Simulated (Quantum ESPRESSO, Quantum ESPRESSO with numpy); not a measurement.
# Band extrema and thermoelectric coefficients of Si (6H polytype, cell built by hand), part 2 of 2

Wanted: the gap, valleys, effective masses and constant-relaxation-time transport of Si (6H polytype, cell built by hand).

Quantum ESPRESSO 7.5; DFT PBEsol, scalar-relativistic, plane waves, GBRV ultrasoft pseudopotentials.

So far. Step 6 (Bands along a path): The path shows an indirect gap of 0.47 eV (valence top at Γ, conduction bottom between Γ and M). The least direct gap is 1.28 eV. Step 9 (Effective masses): The refined gap is 0.465 eV, within a few meV of the value on the ground-state mesh.

This is not the structure that Si takes at ambient pressure and room temperature (diamond type); it is a model or a phase of other conditions.

## Step 10: Boltzmann transport at constant relaxation time

The bands are interpolated by star functions and summed on a fine mesh. With rigid bands and one relaxation time τ, the Seebeck coefficient is free of τ and the conductivities scale with it.

This step: DFT PBEsol, scalar-relativistic, plane waves, GBRV ultrasoft pseudopotentials (Quantum ESPRESSO with numpy post-processing).

Numbers from this step:

* hole density-of-states mass at 300 K: 0.973 m_e, all valleys
* electron density-of-states mass at 300 K: 2.12 m_e, all valleys; rough where light
* gap used: 0.4648 eV

Rigid bands, constant relaxation time; rows that the mesh does not resolve are left out; y agrees with x. Transport, by row, the first 40 of 48 rows:

| T (K) | doping (cm^-3, + holes) | mu - E_VBM (eV) | S x (uV/K) | S z (uV/K) | sigma/tau x (1/(Ω m s)) | sigma/tau z (1/(Ω m s)) | kappa_e/tau x (W/(m K s)) | kappa_e/tau z (W/(m K s)) | S² sigma/tau x (W/(m K² s)) | S² sigma/tau z (W/(m K² s)) | R_H, B along z (cm³/C) | Lorenz number (1e-8 V²/K²) | conductivity mass (m_e) | minority/majority carriers | mean S with tau ~ 1/DOS (uV/K) |
| --- | --- | --- | --- | --- | --- | --- | --- | --- | --- | --- | --- | --- | --- | --- | --- |
| 300 | -1.00e21 | 0.7183 | -30.8 | -31.8 | 1.08e20 | 4.17e19 | 7.62e14 | 2.80e14 | 1.02e11 | 4.21e10 | -0.00192 | 2.33 | 0.328 | 2.10e-14 | -19.5 |
| 300 | -3.00e20 | 0.5592 | -79.8 | -77.5 | 3.66e19 | 1.32e19 | 2.34e14 | 8.68e13 | 2.33e11 | 7.95e10 | -0.0044 | 2.14 | 0.294 | 3.20e-11 | -57.7 |
| 300 | -1.00e20 | 0.4901 | -152.2 | -157.1 | 1.27e19 | 4.57e18 | 6.93e13 | 2.35e13 | 2.93e11 | 1.13e11 | -0.0106 | 1.81 | 0.283 | 1.40e-9 | -135.3 |
| 300 | -3.00e19 | 0.4456 | -251.6 | -262.7 | 3.85e18 | 1.32e18 | 1.89e13 | 6.17e12 | 2.44e11 | 9.14e10 | -0.032 | 1.62 | 0.281 | 2.60e-8 | -239.3 |
| 300 | -1.00e19 | 0.4136 | -345.7 | -358.5 | 1.29e18 | 4.35e17 | 6.09e12 | 1.97e12 | 1.54e11 | 5.59e10 | -0.0933 | 1.57 | 0.281 | 2.70e-7 | -334.4 |
| 300 | -3.00e18 | 0.3813 | -449.3 | -462.7 | 3.86e17 | 1.30e17 | 1.81e12 | 5.83e11 | 7.80e10 | 2.78e10 | -0.308 | 1.55 | 0.281 | 3.20e-6 | -438.3 |
| 300 | -1.00e18 | 0.3525 | -543.9 | -557.4 | 1.29e17 | 4.32e16 | 6.01e11 | 1.95e11 | 3.81e10 | 1.34e10 | -0.922 | 1.55 | 0.281 | 2.90e-5 | -533 |
| 300 | -1.00e17 | 0.2929 | -739.5 | -749.1 | 1.30e16 | 4.34e15 | 7.89e10 | 3.59e10 | 7.08e9 | 2.43e9 | -9.11 | 2.14 | 0.28 | 0.0029 | -721.9 |
| 300 | 1.00e17 | 0.1416 | 649.6 | 653.3 | 6.02e15 | 5.24e15 | 7.07e10 | 3.80e10 | 2.54e9 | 2.23e9 | 89.6 | 3.46 | 0.491 | 0.0029 | 628.2 |
| 300 | 1.00e18 | 0.0817 | 463 | 459.6 | 5.98e16 | 5.22e16 | 3.07e11 | 2.44e11 | 1.28e10 | 1.10e10 | 9.08 | 1.66 | 0.492 | 2.80e-5 | 432.9 |
| 300 | 3.00e18 | 0.0522 | 368.4 | 364.8 | 1.80e17 | 1.57e17 | 9.22e11 | 7.38e11 | 2.45e10 | 2.09e10 | 3.01 | 1.66 | 0.489 | 3.00e-6 | 337.8 |
| 300 | 1.00e19 | 0.0172 | 264.6 | 260.8 | 6.11e17 | 5.32e17 | 3.20e12 | 2.55e12 | 4.28e10 | 3.62e10 | 0.885 | 1.7 | 0.482 | 2.30e-7 | 232.8 |
| 300 | 3.00e19 | -0.0226 | 172.3 | 167.1 | 1.88e18 | 1.63e18 | 1.06e13 | 8.28e12 | 5.59e10 | 4.56e10 | 0.279 | 1.82 | 0.47 | 1.70e-8 | 136.4 |
| 300 | 1.00e20 | -0.0905 | 92 | 78.4 | 6.10e18 | 5.05e18 | 4.08e13 | 3.02e13 | 5.17e10 | 3.10e10 | 0.0698 | 2.16 | 0.49 | 3.60e-10 | 40.4 |
| 300 | 3.00e20 | -0.1865 | 57.2 | 46.5 | 1.56e19 | 1.05e19 | 1.11e14 | 7.44e13 | 5.09e10 | 2.27e10 | 0.018 | 2.37 | 0.609 | 2.90e-12 | 14.9 |
| 300 | 1.00e21 | -0.3567 | 33.8 | 21.5 | 4.40e19 | 2.03e19 | 3.14e14 | 1.55e14 | 5.04e10 | 9.40e9 | 0.00707 | 2.41 | 0.781 | 1.20e-15 | 16.6 |
| 600 | -1.00e21 | 0.7114 | -63.2 | -57.7 | 1.06e20 | 3.92e19 | 1.39e15 | 4.68e14 | 4.22e11 | 1.31e11 | -0.00197 | 2.16 | 0.338 | 6.10e-8 | -36.7 |
| 600 | -3.00e20 | 0.543 | -136.5 | -137.7 | 3.52e19 | 1.29e19 | 3.93e14 | 1.42e14 | 6.56e11 | 2.44e11 | -0.00494 | 1.85 | 0.304 | 5.30e-6 | -111.2 |
| 600 | -1.00e20 | 0.4548 | -222.2 | -224.5 | 1.21e19 | 4.39e18 | 1.24e14 | 4.43e13 | 5.98e11 | 2.21e11 | -0.013 | 1.7 | 0.295 | 8.80e-5 | -196.8 |
| 600 | -3.00e19 | 0.3819 | -322.7 | -325.5 | 3.68e18 | 1.32e18 | 3.77e13 | 1.40e13 | 3.83e11 | 1.40e11 | -0.0411 | 1.72 | 0.293 | 0.0012 | -297.2 |
| 600 | -1.00e19 | 0.3225 | -410.4 | -407 | 1.25e18 | 4.50e17 | 1.73e13 | 8.35e12 | 2.10e11 | 7.45e10 | -0.118 | 2.43 | 0.29 | 0.011 | -375.4 |
| 600 | -3.00e18 | 0.2644 | -457.2 | -401.5 | 4.32e17 | 1.64e17 | 1.96e13 | 1.30e13 | 9.02e10 | 2.64e10 | -0.281 | 8.48 | - | 0.1 | -347.3 |
| 600 | -1.00e18 | 0.2288 | -382.9 | -227.9 | 2.48e17 | 1.07e17 | 2.94e13 | 1.86e13 | 3.64e10 | 5.55e9 | -0.211 | 21.4 | - | 0.41 | -148.7 |
| 600 | -1.00e17 | 0.208 | -256.6 | -46.8 | 1.99e17 | 9.83e16 | 3.55e13 | 2.00e13 | 1.31e10 | 2.15e8 | 0.154 | 30.5 | - | 0.91 | 26.8 |
| 600 | 1.00e17 | 0.2031 | -218 | -2.2 | 1.93e17 | 9.86e16 | 3.66e13 | 1.99e13 | 9.17e9 | 494000 | 0.283 | 32 | - | 0.91 | 66.4 |
| 600 | 1.00e18 | 0.1822 | -27.6 | 172.3 | 1.83e17 | 1.10e17 | 3.82e13 | 1.80e13 | 1.40e8 | 3.26e9 | 0.929 | 33 | - | 0.41 | 209 |
| 600 | 3.00e18 | 0.1463 | 240.3 | 327.3 | 2.38e17 | 1.72e17 | 3.04e13 | 1.23e13 | 1.37e10 | 1.85e10 | 1.42 | 18.8 | - | 0.1 | 313.3 |
| 600 | 1.00e19 | 0.0866 | 325.5 | 321.1 | 6.03e17 | 4.77e17 | 1.75e13 | 8.17e12 | 6.39e10 | 4.92e10 | 0.704 | 4.27 | 0.507 | 0.011 | 281.2 |
| 600 | 3.00e19 | 0.0232 | 258.1 | 239.7 | 1.74e18 | 1.38e18 | 2.41e13 | 1.45e13 | 1.16e11 | 7.91e10 | 0.242 | 2.14 | 0.521 | 0.0011 | 195.3 |
| 600 | 1.00e20 | -0.0618 | 170.9 | 147.7 | 5.58e18 | 4.18e18 | 7.19e13 | 4.52e13 | 1.63e11 | 9.11e10 | 0.0668 | 2.05 | 0.551 | 6.20e-5 | 99.7 |
| 600 | 3.00e20 | -0.1686 | 111.2 | 86.3 | 1.51e19 | 9.76e18 | 2.05e14 | 1.21e14 | 1.86e11 | 7.27e10 | 0.0199 | 2.22 | 0.636 | 2.60e-6 | 43.5 |
| 600 | 1.00e21 | -0.3494 | 65.5 | 53.2 | 4.35e19 | 2.09e19 | 6.00e14 | 3.33e14 | 1.87e11 | 5.91e10 | 0.00695 | 2.37 | 0.783 | 2.40e-8 | 31.5 |
| 900 | -1.00e21 | 0.6969 | -94.2 | -87.5 | 1.02e20 | 3.66e19 | 1.90e15 | 6.79e14 | 9.03e11 | 2.81e11 | -0.00206 | 2.07 | 0.352 | 1.40e-5 | -54.8 |
| 900 | -3.00e20 | 0.5143 | -176.4 | -174.8 | 3.37e19 | 1.23e19 | 5.45e14 | 1.93e14 | 1.05e12 | 3.75e11 | -0.0055 | 1.79 | 0.318 | 4.80e-4 | -143.6 |
| 900 | -1.00e20 | 0.4031 | -262.7 | -260.2 | 1.16e19 | 4.24e18 | 1.99e14 | 7.79e13 | 8.03e11 | 2.87e11 | -0.0149 | 1.93 | 0.309 | 0.006 | -228 |
| 900 | -3.00e19 | 0.3055 | -335 | -311.7 | 3.85e18 | 1.44e18 | 1.39e14 | 7.50e13 | 4.32e11 | 1.40e11 | -0.0401 | 4.3 | - | 0.066 | -273.7 |
| 900 | -1.00e19 | 0.2427 | -311.7 | -228.4 | 1.97e18 | 8.05e17 | 1.94e14 | 1.11e14 | 1.92e11 | 4.20e10 | -0.0504 | 11.7 | - | 0.32 | -182.3 |
| 900 | -3.00e18 | 0.2119 | -240.9 | -118 | 1.54e18 | 6.91e17 | 2.35e14 | 1.25e14 | 8.93e10 | 9.62e9 | -0.0239 | 17.5 | - | 0.7 | -76.3 |
| 900 | -1.00e18 | 0.2025 | -208.9 | -77.3 | 1.46e18 | 6.78e17 | 2.46e14 | 1.27e14 | 6.35e10 | 4.05e9 | -0.00789 | 19.2 | - | 0.89 | -39.7 |
| 900 | -1.00e17 | 0.1982 | -193 | -58.4 | 1.42e18 | 6.74e17 | 2.50e14 | 1.28e14 | 5.30e10 | 2.30e9 | 5.88e-4 | 19.8 | - | 0.99 | -23 |

Mean of the diagonal. Table of Seebeck coefficient by p-type doping:

```
p-type doping (cm^-3)  300 K (μV/K)  600 K (μV/K)  900 K (μV/K)
               1.0e17           651          -146          -144
               1.0e18           462            39          -126
               3.0e18           367           269         -85.8
               1.0e19           263           324          49.5
               3.0e19           171           252           215
               1.0e20          87.5           163           210
               3.0e20          53.6           103           147
               1.0e21          29.7          61.4          91.9
```

The density of states by energy, zero at the valence-band maximum; read off at these points:

energy (eV), density of states (states/eV/cell) and a bar:
```
    -1.50       7.19 ##############################
    -1.46       7.26 ##############################
    -1.42       6.74 ############################
    -1.40       6.12 #########################
    -1.30       5.76 ########################
    -1.20       4.65 ###################
    -1.10       4.00 #################
    -1.00       3.62 ###############
    -0.90       2.88 ############
    -0.80       2.41 ##########
    -0.70       2.11 #########
    -0.60       1.84 ########
    -0.50       1.44 ######
    -0.40       1.30 #####
    -0.30       1.16 #####
    -0.20       0.70 ###
    -0.10       0.34 #
     0.00       0.11 
     0.10       0.00 
     0.20       0.00 
     0.30       0.00 
     0.40       0.00 
     0.50       0.61 ###
     0.60       1.10 #####
     0.70       1.20 #####
     0.80       1.33 ######
     0.90       2.03 ########
     1.00       2.50 ##########
     1.10       3.04 #############
     1.20       4.10 #################
     1.30       4.78 ####################
     1.40       5.68 #######################
     1.50       7.26 ##############################
     1.60       6.84 ############################
     1.70       6.13 #########################
     1.80       6.22 ##########################
     1.84       6.69 ############################
     1.90       6.29 ##########################
```

The hot, lightly doped rows show conduction by both carriers. Its onset is set by the gap, which a semilocal level does not get right.

Settings: bands on 18×18×4 points, 760 star functions (5 a point), sums on 125×125×20; no shift of the gap.

The thermal density-of-states mass of electrons, 2.1 mₑ, differs from 2.9 mₑ from the curvature and the valley count: the parabola holds only over less than kT, as along a flat, narrow band, or the sum near the edge is coarse.

## Step 11: Summary of results

```json
{
 "gap": "0.465 eV, indirect",
 "valence-band maximum": "Γ",
 "conduction-band minimum": "Γ–M at 0.87",
 "electron masses (mₑ)": "0.118, 1.58, 3.81",
 "electron valleys": "6",
 "hole masses along [100], from the top branch down (mₑ)": "0.818, 0.13, 0.699",
 "hole masses along [001], from the top branch down (mₑ)": "0.634, 0.634, 0.0932",
 "Seebeck coefficient at 300 K, n-type 1e19 cm⁻³ (x, y, z)": "-346, -346, -358 µV/K",
 "Seebeck coefficient at 300 K, p-type 1e19 cm⁻³ (x, y, z)": "265, 265, 261 µV/K"
}
```

Si (6H polytype, cell built by hand) has an indirect gap of 0.46 eV at this level, from Γ to Γ–M at 0.87, with conductivity masses of 0.32 mₑ (from the curvature) for electrons and 0.49 mₑ (thermal average) for holes. The conduction valley is strongly anisotropic: its heaviest mass is 32 times its lightest. The valence top is 2-fold degenerate, so holes have several branches whose masses depend on direction. At 1e20 cm⁻³ and 300 K the power factor over τ is larger for electrons, by a factor of 5.2; equal relaxation times are assumed, which favours heavy bands. At low doping and high temperature, carriers excited across this gap cut the Seebeck coefficient and raise the Lorenz number. Between 1e17 and 1e18 cm⁻³ the Seebeck coefficient of electrons falls by 194 µV/K, the (k/e) ln 10 = 198 µV/K a decade of a non-degenerate gas. At 300 K and 1e18 cm⁻³ the electrons give a Lorenz number of 1.55e-8 V²/K², against 1.86e-8 for one parabolic band: bands that are flat along one direction or narrow against kT pull it down (1.49e-8 in two dimensions). Semilocal functionals usually give gaps that are too small, and light masses that are too light along with them. The cell was built by hand with ideal stacking and relaxed free-standing, without a substrate.

Wall times in the study that this comes from, which may hold more runs than are used here (Quantum ESPRESSO's pw.x, PBEsol, Si, 12 atoms, cutoff 40 Ry), all on 4 MPI ranks of Arm Neoverse V1, shared host:

| run | k-mesh | dense mesh | runs | wall time |
| --- | --- | --- | --- | --- |
| SCF | 6×6×1 | – | 1 | 16 s |
| cell relaxation | 9×9×2 | – | 1 | 6.4 min |
| SCF | 9×9×2 | – | 1 | 53 s |
| states at fixed density | 18×18×4 | 18×18×4 | 1 | 3.1 min |
| bands at fixed density | – | – | 4 | 31 s to 4.3 min each |

Each time is that of one step. Some steps read the files of earlier runs, which need not all be listed here.

[Launcher and loader lines and one remark on files are left out of these logs.]

[Logs are printed without paths, hosts, clocks, repeated set-up lines and the standing remarks that a program may print on its own settings, such as how far it seeks lower states.]

[Hosts, paths, dates, database ids (printed as entryN), source tags and the programs' standing remarks are cut or masked in the printed files.]
